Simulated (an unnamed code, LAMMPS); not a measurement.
# Amorphous 59Ga2O3-41P2O5 (mol %) (128 atoms) in motion, part 2 of 2

How do the atoms of amorphous 59Ga2O3-41P2O5 (mol %) (128 atoms) move, and what local order do they keep?

unnamed code; Kohn-Sham DFT, revPBE, PAW (set soft_2), plane waves.

The cell: 26 Ga, 18 P and 84 O. The quench rate of 100 K/ps is many orders above laboratory rates. The network of bonds at the start is that of the classical potential that made the cell. Sampling is at Γ alone, for a cell whose shortest periodic width is 11 Å.

So far. Step 4 (Dynamics started at 300 K): Over the second half of 120 fs the temperature averages 423 K, falling from about 450 to 408 K (means over the first and last quarter of that half). The conserved energy stays within 0.11 meV/atom, peak to peak. From first frame to last O has the largest mean square displacement, 0.11 Å² at the end; the farthest move is 0.70 Å. The mean temperature of 423 K lies well off the 300 K of the input, so the thermostat hasn't yet brought the run to equilibrium.

### Step 6. Single point at the last frame

The last frame is solved again with fuller output, to read the electronic structure of a thermally displaced geometry.

input.yaml

```yaml
crystal:
  lattice:
    - [11.45846, 0.0, 0.0]
    - [0.0, 11.45846, 0.0]
    - [0.0, 0.0, 11.45846]
  atoms:
    - { symbol: Ga, position: [0.94327, 0.58678, 0.54124] }
    - { symbol: Ga, position: [0.75917, 0.40107, 0.17703] }
    - { symbol: Ga, position: [0.4966, 0.78858, 0.7979] }
    - { symbol: Ga, position: [0.40656, 0.11761, 0.70326] }
    - { symbol: Ga, position: [0.72579, 0.89171, 0.81109] }
    - { symbol: Ga, position: [0.8792, 0.06637, 0.04276] }
    - { symbol: Ga, position: [0.8642, 0.13957, 0.75754] }
    - { symbol: Ga, position: [0.64882, 0.61439, 0.40501] }
    - { symbol: Ga, position: [0.23292, 0.6891, 0.86089] }
    - { symbol: Ga, position: [0.54968, 0.87907, 0.5728] }
    - { symbol: Ga, position: [0.24146, 0.0028, 0.46837] }
    - { symbol: Ga, position: [0.49989, 0.48181, 0.88626] }
    - { symbol: Ga, position: [0.48835, 0.73478, 0.03157] }
    - { symbol: Ga, position: [0.4726, 0.39272, 0.61733] }
    - { symbol: Ga, position: [0.23881, 0.39195, 0.82159] }
    - { symbol: Ga, position: [0.49801, 0.06331, 0.41263] }
    - { symbol: Ga, position: [0.07725, 0.5469, 0.0012] }
    - { symbol: Ga, position: [0.73121, 0.65969, 0.9891] }
    - { symbol: Ga, position: [0.76375, 0.41711, 0.89961] }
    - { symbol: Ga, position: [0.65015, 0.18891, 0.8738] }
    - { symbol: Ga, position: [0.29375, 0.26855, 0.47549] }
    - { symbol: Ga, position: [0.14343, 0.39127, 0.26982] }
    - { symbol: Ga, position: [0.34328, 0.17349, 0.23145] }
    - { symbol: Ga, position: [0.24094, 0.76989, 0.15654] }
    - { symbol: Ga, position: [0.06048, 0.85068, 0.97853] }
    - { symbol: Ga, position: [0.87187, 0.04528, 0.34307] }
    - { symbol: P, position: [0.659, 0.19852, 0.59918] }
    - { symbol: P, position: [0.21576, 0.53228, 0.49585] }
    - { symbol: P, position: [0.11123, 0.00244, 0.23816] }
    - { symbol: P, position: [0.13982, 0.17783, 0.67765] }
    - { symbol: P, position: [0.3497, 0.50437, 0.12342] }
    - { symbol: P, position: [0.64049, 0.14643, 0.15048] }
    [... 90 atom lines left out ...]
    - { symbol: O, position: [0.54502, 0.51314, 0.70345] }
    - { symbol: O, position: [0.75516, 0.75735, 0.1121] }
    - { symbol: O, position: [0.14432, 0.71044, 0.01748] }
    - { symbol: O, position: [0.62713, 0.1163, 0.0182] }
    - { symbol: O, position: [0.71049, 0.57556, 0.55476] }
    - { symbol: O, position: [0.78927, 0.18057, 0.62161] }
kpoints:
  mp_grid: { grid: [1, 1, 1] }
hamiltonian:
  xc: revpbe
scf:
  occupations: { method: fixed }
output:
  forces: true
  stress: true
  populations: true
  dos:
    method: { smearing: { sigma: 0.1 } }
    de: 0.1
    projected: { site_lists: { Ga: [Ga], O: [O], P: [P] } }
  eigenvalues: true
  write_density: true
  write_potential: true
  volumetric_format: npy
  elf: true
```

Run with:

```console
$ dft run input.yaml --threads 4 --pin off --max-ram 8192MiB --backend cpu --events-out ev --progress --plain --runs-dir out
```

It took 89 s on 4 threads of Arm Neoverse N1, shared host; peak memory 2.6 GiB; 5.8 min of CPU time.

Read from the output:

```yaml
free_energy: -159904.2309 eV
free_energy_per_atom: -1249.2518 eV/atom
scf_cycles: 10
pressure: 2.054 GPa
r_m_s_force_component: 0.8979 eV/Å
longest_force: 3.746 eV/Å
fermi_energy: 6.005 eV
spacing_of_highest_filled_and_lowest_empty_level: 1.945 eV
spilling_of_the_projection: 0.00906
```

Neighbours are counted within 2.50 Å (O-Ga), 2.08 Å (O-P), the cutoffs taken from the dynamics.

Length of the force by element and coordination:

| element | coordination | atoms | mean length of the force (eV/Å) | spread | least | most |
| --- | --- | --- | --- | --- | --- | --- |
| Ga | all | 26 | 1.11 | 0.536 | 0.243 | 2.58 |
| Ga | 4 | 4 | 0.979 | 0.302 | 0.650 | 1.45 |
| Ga | 5 | 15 | 1.22 | 0.594 | 0.457 | 2.58 |
| Ga | 6 | 7 | 0.956 | 0.446 | 0.243 | 1.34 |
| O | all | 84 | 1.31 | 0.698 | 0.107 | 3.05 |
| O | 2 | 52 | 1.34 | 0.702 | 0.107 | 2.77 |
| O | 3 | 27 | 1.31 | 0.733 | 0.227 | 3.05 |
| O | 4 | 5 | 1.06 | 0.291 | 0.602 | 1.39 |
| P | all | 18 | 2.01 | 0.819 | 0.961 | 3.75 |

Löwdin charges by element and coordination (they lack the spilled electrons, 0.066 e an atom on average):

| element | coordination | atoms | mean charge (e) | spread | least | most |
| --- | --- | --- | --- | --- | --- | --- |
| Ga | all | 26 | 1.09 | 0.0324 | 1.03 | 1.15 |
| Ga | 4 | 4 | 1.11 | 0.0179 | 1.09 | 1.14 |
| Ga | 5 | 15 | 1.08 | 0.031 | 1.05 | 1.15 |
| Ga | 6 | 7 | 1.07 | 0.0312 | 1.03 | 1.13 |
| O | all | 84 | -0.699 | 0.0278 | -0.748 | -0.618 |
| O | 2 | 52 | -0.713 | 0.0197 | -0.748 | -0.674 |
| O | 3 | 27 | -0.679 | 0.0188 | -0.726 | -0.636 |
| O | 4 | 5 | -0.651 | 0.0228 | -0.685 | -0.618 |
| P | all | 18 | 2.16 | 0.0278 | 2.12 | 2.20 |

States in the cell by windows of 1 eV, zero at the Fermi level; the larger projections on atomic orbitals stand beside the total:

| from (eV) | to (eV) | total | O p | O s | Ga d |
| --- | --- | --- | --- | --- | --- |
| -18 | -17 | 18.4 | 0.2 | 13.6 | 1.6 |
| -17 | -16 | 3.9 | 0.0 | 2.7 | 0.6 |
| -16 | -15 | 0.7 | 0.0 | 0.0 | 0.7 |
| -15 | -14 | 83.7 | 1.9 | 0.6 | 80.6 |
| -14 | -13 | 168.3 | 3.3 | 2.2 | 161.5 |
| -13 | -12 | 7.3 | 0.2 | 0.8 | 6.0 |
| -12 | -11 | 2.0 | 1.1 | 0.2 | 0.1 |
| -11 | -10 | 5.1 | 2.8 | 0.6 | 0.2 |
| -10 | -9 | 16.2 | 8.9 | 1.9 | 0.5 |
| -9 | -8 | 19.3 | 11.4 | 1.9 | 0.4 |
| -8 | -7 | 30.0 | 19.3 | 1.4 | 0.4 |
| -7 | -6 | 43.0 | 29.1 | 2.5 | 0.6 |
| -6 | -5 | 49.0 | 34.7 | 3.1 | 0.6 |
| -5 | -4 | 54.5 | 43.3 | 2.5 | 0.5 |
| -4 | -3 | 73.4 | 63.7 | 1.8 | 0.6 |
| -3 | -2 | 89.5 | 82.0 | 1.2 | 0.7 |
| -2 | -1 | 85.2 | 80.9 | 0.7 | 0.5 |
| -1 | 0 | 35.7 | 34.2 | 0.3 | 0.2 |
| 0 | 1 | 1.1 | 1.1 | 0.0 | 0.0 |
| 1 | 2 | 1.5 | 0.2 | 0.4 | 0.0 |
| 2 | 3 | 1.2 | 0.2 | 0.2 | 0.0 |
| 3 | 4 | 12.2 | 2.7 | 1.8 | 0.0 |
| 4 | 5 | 22.7 | 5.3 | 2.5 | 0.0 |

With fixed occupations the program's Fermi level is the highest filled level; weight inside the gap is the broadening of levels at its edges.

Between -23 and -18 eV lie 146 more states.

The levels nearest the highest filled one (over half full), pooled over k-points and spins:

| level less the highest filled one (eV) | occupation |
| --- | --- |
| -0.61 | 2 |
| -0.591 | 2 |
| -0.571 | 2 |
| -0.314 | 2 |
| -0.116 | 2 |
| 0 | 2 |
| 1.94 | 0 |
| 3.02 | 0 |
| 3.47 | 0 |
| 3.57 | 0 |
| 3.64 | 0 |
| 3.76 | 0 |

ELF in the bc plane at fractional x = 0.224, with atoms of Ga and P and O within 0.2 Å of it. It is the smooth field of the valence electrons, not physical close to the nuclei.

Values, 13 rows by 16 columns, each cell a mean:
```
0.72 0.81 0.27 0.62 0.67 0.75 0.13 0.19 0.47 0.28 0.17 0.29 0.16 0.43 0.57 0.31
0.20 0.24 0.07 0.39 0.64 0.36 0.11 0.41 0.81 0.62 0.11 0.06 0.23 0.77 0.75 0.42
0.32 0.70 0.58 0.10 0.13 0.15 0.06 0.20 0.50 0.33 0.16 0.28 0.25 0.31 0.44 0.12
0.69 0.70 0.72 0.30 0.50 0.57 0.17 0.07 0.04 0.07 0.62 0.64 0.73 0.21 0.01 0.05
0.22 0.39 0.38 0.25 0.32 0.34 0.14 0.19 0.05 0.04 0.36 0.68 0.58 0.30 0.26 0.05
0.10 0.34 0.70 0.55 0.11 0.15 0.64 0.67 0.29 0.26 0.23 0.35 0.51 0.66 0.74 0.27
0.07 0.25 0.58 0.41 0.17 0.16 0.38 0.50 0.10 0.36 0.45 0.24 0.39 0.73 0.62 0.14
0.12 0.11 0.06 0.12 0.28 0.22 0.08 0.52 0.70 0.56 0.10 0.03 0.04 0.17 0.12 0.16
0.10 0.06 0.04 0.31 0.78 0.68 0.18 0.57 0.70 0.67 0.12 0.24 0.04 0.02 0.07 0.24
0.43 0.66 0.49 0.19 0.60 0.51 0.16 0.15 0.25 0.11 0.35 0.48 0.13 0.06 0.03 0.10
0.60 0.75 0.71 0.11 0.05 0.07 0.34 0.65 0.57 0.10 0.11 0.16 0.06 0.13 0.18 0.11
0.13 0.32 0.19 0.02 0.01 0.04 0.64 0.65 0.72 0.18 0.06 0.16 0.10 0.12 0.13 0.05
0.61 0.65 0.17 0.24 0.51 0.32 0.16 0.41 0.27 0.05 0.21 0.55 0.23 0.05 0.07 0.10
```
Columns run along b (11.5 Å), rows up along c (11.5 Å). Atoms in or near the plane, at fractional coordinates: Ga at (0.69, 0.86), Ga at (0.39, 0.82), Ga at (0.77, 0.16), P at (0.53, 0.50), O at (0.10, 0.73), O at (0.72, 0.71), O at (0.47, 0.12), O at (0.28, 0.94), O at (0.53, 0.36), O at (0.86, 0.53).

Valence density in the bc plane at fractional x = 0.224, with atoms of Ga and P and O within 0.2 Å of it. It is the smooth field of the valence electrons, not physical close to the nuclei.

Ten steps, logarithmic in the rise over the least value, from '_' (0 e/Å³) to '@' (26 e/Å³), each cell a mean:
```
--++++==::..::==++**==::__________________........__....::::....
::----::....::==****++::..____..::::::....::--::....::======::..
......______..::====--::----::::==++==::--##@@**::::--++**++--..
________________....::++%%%%==--====--::--%%@@##::..::====--..__
__..::::::..______..::**@@%%==::::::....::====--............____
__::++**++--..__....::::----..__________..::====--..____________
..--++****--::....::::::..______________..--****++--..__________
__..--====::......::::..________________..--++**++--..__________
____..................____________________..--==--::....________
______..::::::..________..::::......______....::::::--==--::____
......::--==--::..____....::----::::::..........::--++****==::..
**==::::--==--::::........::----::..::::::........--++****==--==
@@##::........::::::..____....::::::::::....______..::----::--%%
##==::________........______..::====--..__________________..::++
::..____________..::....____..==****++::____________________..::
______________..::====::....::==****++::______________________..
____....______..--====--::....::----::..__......________________
..::----::..__..::----::::....____________........______________
..==****==::..____................________....::--::..__________
..--++**==::____________..::--==--..________::++%%%%==....______
__..::::::______________..--**##**--..______..++%%%%==....______
________________________..--++**++--..______..::----::..________
__......__________________..::--::..______..........____________
::====--..__....::::..____________________....::..____________..
```
Columns run along b (11.5 Å), rows up along c (11.5 Å). Atoms in or near the plane, at fractional coordinates: Ga at (0.69, 0.86), Ga at (0.39, 0.82), Ga at (0.77, 0.16), P at (0.53, 0.50), O at (0.10, 0.73), O at (0.72, 0.71), O at (0.47, 0.12), O at (0.28, 0.94), O at (0.53, 0.36), O at (0.86, 0.53).

Mean Löwdin charges: Ga +1.09, O -0.70, P +2.16 e (they miss 0.91 % of the electrons, so they add up to more than the cell's charge).

Local excerpt of 10 atoms (numbers count through the whole input) about O53, whose charge lies farthest from its element's mean; x, y, z are measured from there.

| atom | x | y | z | distance (Å) | bonds | Löwdin charge (e) | Fx | Fy | Fz (eV/Å) |
| --- | --- | --- | --- | --- | --- | --- | --- | --- | --- |
| O53 | 0.00 | 0.00 | 0.00 | 0.00 | 4 | -0.62 | 0.20 | -0.04 | -1.24 |
| Ga7 | 0.93 | 1.11 | -1.36 | 1.98 | 4 | 1.14 | 0.45 | -0.52 | 0.76 |
| Ga5 | -0.66 | -1.73 | -0.75 | 2.00 | 5 | 1.08 | -0.04 | 0.38 | 0.34 |
| Ga6 | 1.10 | 0.27 | 1.91 | 2.22 | 5 | 1.07 | -0.16 | -1.38 | -0.17 |
| Ga20 | -1.52 | 1.67 | -0.03 | 2.26 | 5 | 1.08 | -0.72 | 0.85 | 1.04 |
| O45 | 0.18 | 2.48 | -0.35 | 2.51 | 3 | -0.67 | 0.45 | 1.17 | -0.01 |
| O126 | -1.79 | 0.84 | 1.63 | 2.56 | 2 | -0.73 | -1.32 | -0.05 | 0.12 |
| O110 | 1.56 | -1.51 | 1.60 | 2.70 | 2 | -0.69 | 0.01 | 1.28 | 0.18 |
| O121 | 0.60 | -1.53 | -2.26 | 2.79 | 2 | -0.74 | -0.14 | -0.05 | 0.20 |
| O105 | -2.29 | 1.23 | -1.75 | 3.13 | 3 | -0.65 | 1.01 | 0.94 | -2.06 |

The column of bonds counts only the pairs O-Ga within 2.50 Å, O-P within 2.08 Å; other neighbours, such as metal atoms beside each other in a compound, aren't counted, and periodic images can show an atom twice.

### Step 7. Results

```
mean temperature, second half                                : 423.3 K
temperature swing, second half                               : 22.51 K
slope of the conserved energy against time, by least squares : -0.3098 meV/atom/ps
free energy per atom                                         : -1249.2518 eV/atom
pressure                                                     : 2.054 GPa
r.m.s. force component                                       : 0.8979 eV/Å
gap (highest filled to lowest empty level)             : 1.945 eV
wall time of the 3 DFT runs                                  : 62 min
```

**Reading.** Over the second half of 120 fs the temperature averages 423 K, falling from about 450 to 408 K (means over the first and last quarter of that half). The conserved energy stays within 0.11 meV/atom, peak to peak. The mean temperature of 423 K lies well off the 300 K of the input, so the thermostat hasn't yet brought the run to equilibrium. The count of bonds goes from 212 in the first frame to 205 in the last, by one set of cutoffs: 10 pairs passed out of them and 3 came within. The run spans 0.12 ps, too short for its means to be equilibrium values. Counting bonds as in the table, 58 % of Ga atoms have 5, 62 % of O atoms have 2 and all P atoms have 4 bonded neighbours. 62 % of the oxygens bridge two formers (P and Ga) and 0 % are non-bridging; 32 % join three; 6 % join four.

The highest filled and lowest empty levels differ by 1.94 eV (at Γ alone); a semilocal functional tends to put such gaps too low. In a disordered cell it changes from sample to sample, and tail or defect levels can set it.

What to keep in mind: The network of bonds at the start is that of the classical potential that made the cell; in DFT 10 of its 212 bonded pairs passed out of the cutoffs and 3 came within them. The stress is far from hydrostatic: its diagonal is 4.1, 1.5, 0.6 GPa, compression counted positive. The pressure of 2.1 GPa is that of one thermal frame at a volume set beforehand, without the kinetic term.

[Logs are printed without paths, hosts, clocks, repeated set-up lines and the standing remarks that a program may print on its own settings, such as how far it seeks lower states.]

[Hosts, paths, dates, database ids (printed as entryN), source tags and the programs' standing remarks are cut or masked in the printed files.]
